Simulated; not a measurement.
**MgBiS3 (built on the sites of a database entry of BaBiO3): following an unstable mode**

Wanted: the energy along a soft mode of MgBiS3 (built on the sites of a database entry of BaBiO3) and the structure at the end.

Main program and level: unnamed code; DFT RPBE, scalar-relativistic, plane waves, PAW.

This is a report of a sequence of runs, with most program output left out.

The structure was built from a prototype and need not be the compound's stable phase.

## 1. Starting point

It takes space group Pm-3m (No. 221, cubic). The conventional cell has a = 5.224 Å, b = 5.224 Å, c = 5.224 Å, α = 90.00°, β = 90.00°, γ = 90.00°. Mg has 12 S at 3.69 Å nearest. Nearest to Bi lie 6 S at 2.61 Å. Nearest to S lie 2 Bi at 2.61 Å. Farther neighbours and most contacts between anions are not listed.

## 2. Phonons on a q mesh

The cell comes from relaxations at this level that are not shown. Stability and thermal properties need the whole zone. Linear response on a 2×2×2 q mesh gives force constants as far as a supercell of that size would.

input.yaml reads:

```yaml
crystal:
  lattice:
    - [5.2242540258, 0.0, 0.0]
    - [0.0, 5.2242540258, 0.0]
    - [0.0, 0.0, 5.2242540258]
  atoms:
    - { symbol: Mg, position: [0.5, 0.5, 0.5] }
    - { symbol: Bi, position: [0.0, 0.0, 0.0] }
    - { symbol: S, position: [0.0, 0.5, 0.0] }
    - { symbol: S, position: [0.5, 0.0, 0.0] }
    - { symbol: S, position: [0.0, 0.0, 0.5] }
kpoints:
  mp_grid: { grid: [8, 8, 8] }
hamiltonian:
  xc: rpbe
scf:
  occupations: { method: methfessel_paxton, width: 0.2 }
output:
  eigenvalues: true
phonons:
  method: dfpt
  qmesh: [2, 2, 2]
  temperatures: { t_max: 1000, t_step: 50 }
  qpath:
    path:
      - [[0.0, 0.0, 0.0], [0.0, 0.5, 0.0], [0.5, 0.5, 0.0], [0.0, 0.0, 0.0], [0.5, 0.5, 0.5], [0.0, 0.5, 0.0]]
      - [[0.5, 0.5, 0.5], [0.5, 0.5, 0.0]]
    npoints: 10
```

On the command line:

```
> dft run input.yaml --threads 8 --pin off --max-ram 14336MiB --backend cpu --events-out ev --progress --plain --runs-dir out
```

The job ended after 86 s (8 threads of Intel Xeon Platinum 8488C (Sapphire Rapids), shared host; peak memory 1.6 GiB; 10 min of CPU time).

This step gave:

```yaml
volume_per_atom: 28.52 Å³
gap_on_the_k_mesh: 0 eV
sum_rule_residual_before_enforcement: 3.26e-5 eV/Å²
lowest_frequency_on_the_path: -192.9 cm⁻¹
point_group: m-3m
highest_frequency_on_the_path_or_at_a_solved_wavevector: 341.0 cm⁻¹
highest_optical_mode_at_the_zone_centre_no_lo_to_term: 265.8 cm⁻¹
lowest_optical_zone_centre_mode: -192.9 cm⁻¹
lowest_mode_on_the_q_mesh_acoustic_modes_at_gamma_apart: -192.9 cm⁻¹
```

Frequencies (cm⁻¹) solved at each irreducible wavevector; negative means imaginary. Frequencies by wavevector, by row:

```tsv
q in reciprocal lattice units	star	mode 1	mode 2	mode 3	mode 4	mode 13	mode 14	mode 15
0 0 0	1	-192.9	-192.9	-192.9	-178.1	265.8	265.8	265.8
0 0 -0.5	3	-183.1	-183.1	-172.4	-127.8	271	271	332.6
0 -0.5 -0.5	3	-186.6	-186.6	-171.7	-140.6	277.6	320.8	336
-0.5 -0.5 -0.5	1	-191.6	-191.6	-191.6	-173	320.1	320.1	341
```

Interpolated from a 2×2×2 q mesh. Phonon branches along the path, in cm⁻¹:

```tsv
point	branch 1	branch 2	branch 3	branch 4	branch 12	branch 13	branch 14	branch 15
Γ	-193	-193	-193	-178	26	266	266	266
halfway	-188	-188	-175	-169	86	268	268	300
X	-183	-183	-172	-128	117	271	271	333
halfway	-188	-170	-169	-169	120	274	299	332
M	-187	-187	-172	-141	123	278	321	336
halfway	-188	-178	-172	-171	90	271	296	304
Γ	-193	-193	-193	-178	26	266	266	266
halfway	-186	-186	-169	-150	92	297	297	309
R	-192	-192	-192	-173	126	320	320	341
halfway	-185	-177	-176	-169	122	298	303	331
X	-183	-183	-172	-128	117	271	271	333
jump to R	-192	-192	-192	-173	126	320	320	341
halfway	-188	-188	-172	-172	125	301	320	336
M	-187	-187	-172	-141	123	278	321	336
```

Symmetry leaves 4 wavevectors to solve. The lowest mode among them, the acoustic zeros apart, lies at Γ and is imaginary, 192.9i cm⁻¹, so the energy falls along it.

## 3. The mode frozen in, largest atomic shift 0 Å

The mode followed lies at q = (-0.5, -0.5, -0.5) with frequency 191.5i cm⁻¹ and is 3-fold degenerate, one of the unstable modes though not the softest. At small amplitude the distorted cell has space group no. 74 by a symmetry search on the positions. The undistorted cell that holds it gives the zero of energy on the same k mesh.

System of this step: MgBiS3 (built on the sites of a database entry of BaBiO3). Symmetry: Pm-3m, No. 221, cubic system. The conventional cell has a = 5.224 Å, b = 5.224 Å, c = 5.224 Å, α = 90.00°, β = 90.00°, γ = 90.00°. Nearest to Mg lie 12 S at 3.69 Å. Bi has 6 S at 2.61 Å nearest. Nearest to S lie 2 Bi at 2.61 Å. Farther neighbours and most contacts between anions are not listed.

input.yaml reads:

```yaml
crystal:
  lattice:
    - [5.2242540258, 5.2242540258, 0.0]
    - [5.2242540258, 0.0, 5.2242540258]
    - [5.2242540258, 0.0, -5.2242540258]
  atoms:
    - { symbol: Mg, position: [0.5, 0.25, 0.75] }
    - { symbol: Mg, position: [0.5, 0.75, 0.25] }
    - { symbol: Bi, position: [0.0, 0.0, 0.0] }
    - { symbol: Bi, position: [0.0, 0.5, 0.5] }
    - { symbol: S, position: [0.5, 0.75, 0.75] }
    - { symbol: S, position: [0.5, 0.25, 0.25] }
    - { symbol: S, position: [0.0, 0.25, 0.25] }
    - { symbol: S, position: [0.0, 0.75, 0.75] }
    - { symbol: S, position: [0.0, 0.75, 0.25] }
    - { symbol: S, position: [0.0, 0.25, 0.75] }
kpoints:
  mp_grid: { grid: [8, 8, 8] }
hamiltonian:
  xc: rpbe
scf:
  occupations: { method: methfessel_paxton, width: 0.2 }
output:
  forces: true
  stress: true
  eigenvalues: true
```

It took 2.6 s on 8 threads; peak memory 1.2 GiB.

This step gave:

```
pressure                         : 0.05846 GPa
energy from the undistorted cell : 0 meV/atom
```

The run ends at a pressure of 0.06 GPa.

## 4. The mode frozen in, largest atomic shift 0.6 Å

The atoms are moved along the unstable eigenvector, the largest shift by 0.6 Å, with the cell fixed.

input.yaml reads:

```yaml
crystal:
  lattice:
    - [5.2242540258, 5.2242540258, 0.0]
    - [5.2242540258, 0.0, 5.2242540258]
    - [5.2242540258, 0.0, -5.2242540258]
  atoms:
    - { symbol: Mg, position: [0.4187895407, 0.3312104593, 0.8312104593] }
    - { symbol: Mg, position: [0.5812104593, 0.6687895407, 0.1687895407] }
    - { symbol: Bi, position: [0.0, 0.0, 0.0] }
    - { symbol: Bi, position: [0.0, 0.5, 0.5] }
    - { symbol: S, position: [0.5, 0.7360665815, 0.7639334185] }
    - { symbol: S, position: [0.5, 0.2639334185, 0.2360665815] }
    - { symbol: S, position: [0.0, 0.2639334185, 0.2360665815] }
    - { symbol: S, position: [0.0, 0.7360665815, 0.7639334185] }
    - { symbol: S, position: [0.027866837, 0.722133163, 0.222133163] }
    - { symbol: S, position: [-0.027866837, 0.277866837, 0.777866837] }
kpoints:
  mp_grid: { grid: [8, 8, 8] }
hamiltonian:
  xc: rpbe
scf:
  occupations: { method: methfessel_paxton, width: 0.2 }
output:
  forces: true
  stress: true
  eigenvalues: true
```

Elapsed: 7.2 s, on 8 threads; peak memory 1.7 GiB; 54 s of CPU time.

Numbers from this step:

| Item | Value |
| --- | --- |
| pressure | 0.5366 GPa |
| energy from the undistorted cell | -142.1 meV/atom |

The energy, extrapolated to zero smearing, is -142.12 meV/atom against the undistorted cell.

The run ends at a pressure of 0.54 GPa, with forces up to 1.6 eV/Å.

## 5. Energy along the mode, all amplitudes (two of the runs are shown above)

An imaginary frequency means negative curvature, so the energy should fall and then rise again as anharmonic terms take over.

This step gave:

```
depth at the lowest point sampled  : 142.1 meV/atom
largest atomic shift at that point : 0.6 Å
```

Table of energy from the parent by largest atomic shift:

```tsv
largest atomic shift (Å)	energy from the parent (meV/atom)
0.000	0
0.040	-0.689
0.080	-2.75
0.140	-8.42
0.220	-20.7
0.320	-43.4
0.450	-83.9
0.600	-142
```

Displacement at unit largest shift by atom:

```tsv
atom	x (Å)	y (Å)	z (Å)	size
Mg1	0.707	-0.707	0.000	1.000
Mg2	-0.707	0.707	0.000	1.000
Bi3	0.000	0.000	0.000	0.000
Bi4	0.000	0.000	0.000	0.000
S5	0.000	0.000	-0.243	0.243
S6	0.000	0.000	0.243	0.243
S7	0.000	0.000	0.243	0.243
S8	0.000	0.000	-0.243	0.243
S9	-0.243	0.243	0.000	0.344
S10	0.243	-0.243	0.000	0.344
```

The lowest of the steps tried is the last one, at 0.6 Å, 142 meV/atom below the parent; the bottom of the well need not coincide with a step.

## 6. Relaxing from the distorted cell

Starting from the lowest point found, all atoms and the cell are let go, so that strain and other modes of the same symmetry can join in.

Edit input.yaml of step 4 so:

```diff
@@ -26 +26,6 @@
   eigenvalues: true
+relax:
+  adjacent_minimum: "off"
+  f_tol: 0.002
+  max_steps: 120
+  cell: { stress_tol: 0.03 }
```

It took 1.7 min on 8 threads; peak memory 1.8 GiB.

The steps of the relaxation:

```tsv
step	energy less that of the first step (eV)	largest force component (eV/Å)	pressure (GPa)	volume (Å³)
1	0.0000	1.1388	0.54	285.17
2	-0.8826	1.2041	0.03	292.25
3	-1.8632	1.0335	0.07	296.65
4	-2.9701	0.9324	0.27	299.77
5	-4.1048	0.6030	0.70	302.21
6	-4.7501	0.3418	0.50	305.27
7	-4.9217	0.0463	0.07	307.79
8	-4.9280	0.0233	-0.07	307.80
9	-4.9314	0.0087	-0.01	306.62
10	-4.9320	0.0034	0.00	305.98
11	-4.9320	0.0011	0.00	306.10
12*	-4.9339	0.0011	-0.01	306.10
```

Relaxation steps marked * repeat the geometry before them on a plane-wave basis chosen anew for their cell, so energy and pressure can jump there.

Forces are held to the 8 operations that the run works with; a distortion that breaks them can't arise in this run.

```tsv
conventional cell, symmetrised	before	after	change
a (Å)	7.388	7.227	-2.2 %
b (Å)	10.449	10.837	+3.7 %
c (Å)	7.388	7.817	+5.8 %
volume (Å³/atom)	28.52	30.61	+7.3 %
```

The atoms that moved most (Å, as changes of fractional coordinates times the final cell):

```tsv
atom	dx	dy	dz	length
Mg2	-0.811	0.811	0.000	1.147
Mg1	0.811	-0.811	0.000	1.147
S6	0.000	0.000	0.737	0.737
S7	0.000	0.000	0.737	0.737
S5	0.000	0.000	-0.737	0.737
S8	0.000	0.000	-0.737	0.737
S10	-0.486	0.486	0.000	0.687
S9	0.486	-0.486	0.000	0.687
```

Final coordinates:

```cif
data_structure
_symmetry_space_group_name_H-M 'P 1'
_symmetry_Int_Tables_number 1
_cell_length_a 7.2272
_cell_length_b 7.5955
_cell_length_c 7.5955
_cell_angle_alpha 91.018
_cell_angle_beta 61.592
_cell_angle_gamma 61.592
_cell_volume 306.10
loop_
_atom_site_label
_atom_site_type_symbol
_atom_site_fract_x
_atom_site_fract_y
_atom_site_fract_z
_atom_site_occupancy
Mg1 Mg 0.27202 0.47798 0.97798 1
Mg2 Mg 0.72798 0.52202 0.02202 1
Bi3 Bi 0.00000 0.00000 0.00000 1
Bi4 Bi 0.00000 0.50000 0.50000 1
S5 S 0.50000 0.66803 0.83197 1
S6 S 0.50000 0.33197 0.16803 1
S7 S 0.00000 0.33197 0.16803 1
S8 S 0.00000 0.66803 0.83197 1
S9 S 0.93994 0.81006 0.31006 1
S10 S 0.06006 0.18994 0.68994 1
```

Numbers from this step:

```
pressure        : -0.006130 GPa
volume per atom : 30.61 Å³
```

The distorted start has space group Imma; the relaxation ends in Imma.

## 7. The phases reached

The phases reached along the modes that were followed are set side by side.

Energies are those of the first relaxation, on the mesh of the frozen mode; space group, volume and gap are those of the last relaxation. Phases, by row:

```tsv
mode frozen in	space group	energy from parent (meV/atom)	volume (Å³/atom)	gap on mesh (eV)	lowest zone-centre optical mode (cm⁻¹)	largest shift (Å)
parent	Pm-3m	0	28.52	0	–	–
q = (0, 0, 0), 193i cm⁻¹	P4mm	-565.3	34.42	0	32.6	2.031
q = (0, 0, 0), 193i cm⁻¹	R3m	-494.2	38.85	0	-35.6	2.38
q = (0, 0, 0), 193i cm⁻¹	Amm2	-704.4	35.55	0	-19.7	2.242
q = (-0.5, -0.5, -0.5), 192i cm⁻¹	I4/mmm	-400.7	32.24	0	–	1.339
q = (-0.5, -0.5, -0.5), 192i cm⁻¹	R-3m	-454.8	33.69	0	–	1.899
q = (-0.5, -0.5, -0.5), 192i cm⁻¹	Imma	-635.1	30.61	0	–	1.782
```

## 8. Results

| Quantity | Value |
| --- | --- |
| unstable mode of the parent | q = (-0.5, -0.5, -0.5), 192i cm⁻¹ |
| depth at the lowest point sampled | 142 meV/atom |
| largest atomic shift at that point | 0.6 Å |
| space group reached (within 0.01 Å) | Imma |
| energy gained over the parent (first relaxation, on the mesh of the frozen mode) | 635 meV/atom |
| volume per atom, phase reached | 30.6 Å³ |

**Reading.** Along this mode the structure falls into Imma, 635 meV/atom below the parent. At the parent's cell the well is 142.1 meV/atom deep on the steps tried, with its lowest point at a shift of 0.6 Å. That is the last step tried, so the steps alone don't bracket the bottom of the well. Relaxing atoms and cell changes the gain by +492.99 meV/atom against the lowest step (energies at zero smearing). Most of the total comes from this relaxation. The modes of the phase reached were not computed on this path. Of the 6 patterns followed to their end from this parent, this one ends 69.3 meV/atom above the lowest, Amm2. Each path keeps the symmetry of its pattern, so a lower phase may lie along a pattern not tried. With no gap, or one that is small against the smearing, the frequencies hang on the k mesh and the smearing, most of all near Kohn anomalies. The phonon runs are without spin polarisation, although the cell has an odd electron count. Spin-orbit coupling is left out, which can matter for the heavy elements here. The starting cell was built on a prototype and not taken from a measurement, so the phase need not exist.

[Logs are printed without paths, hosts, clocks, repeated set-up lines and the standing remarks that a program may print on its own settings, such as how far it seeks lower states.]

[Hosts, paths, dates, database ids (printed as entryN), source tags and the programs' standing remarks are cut or masked in the printed files.]
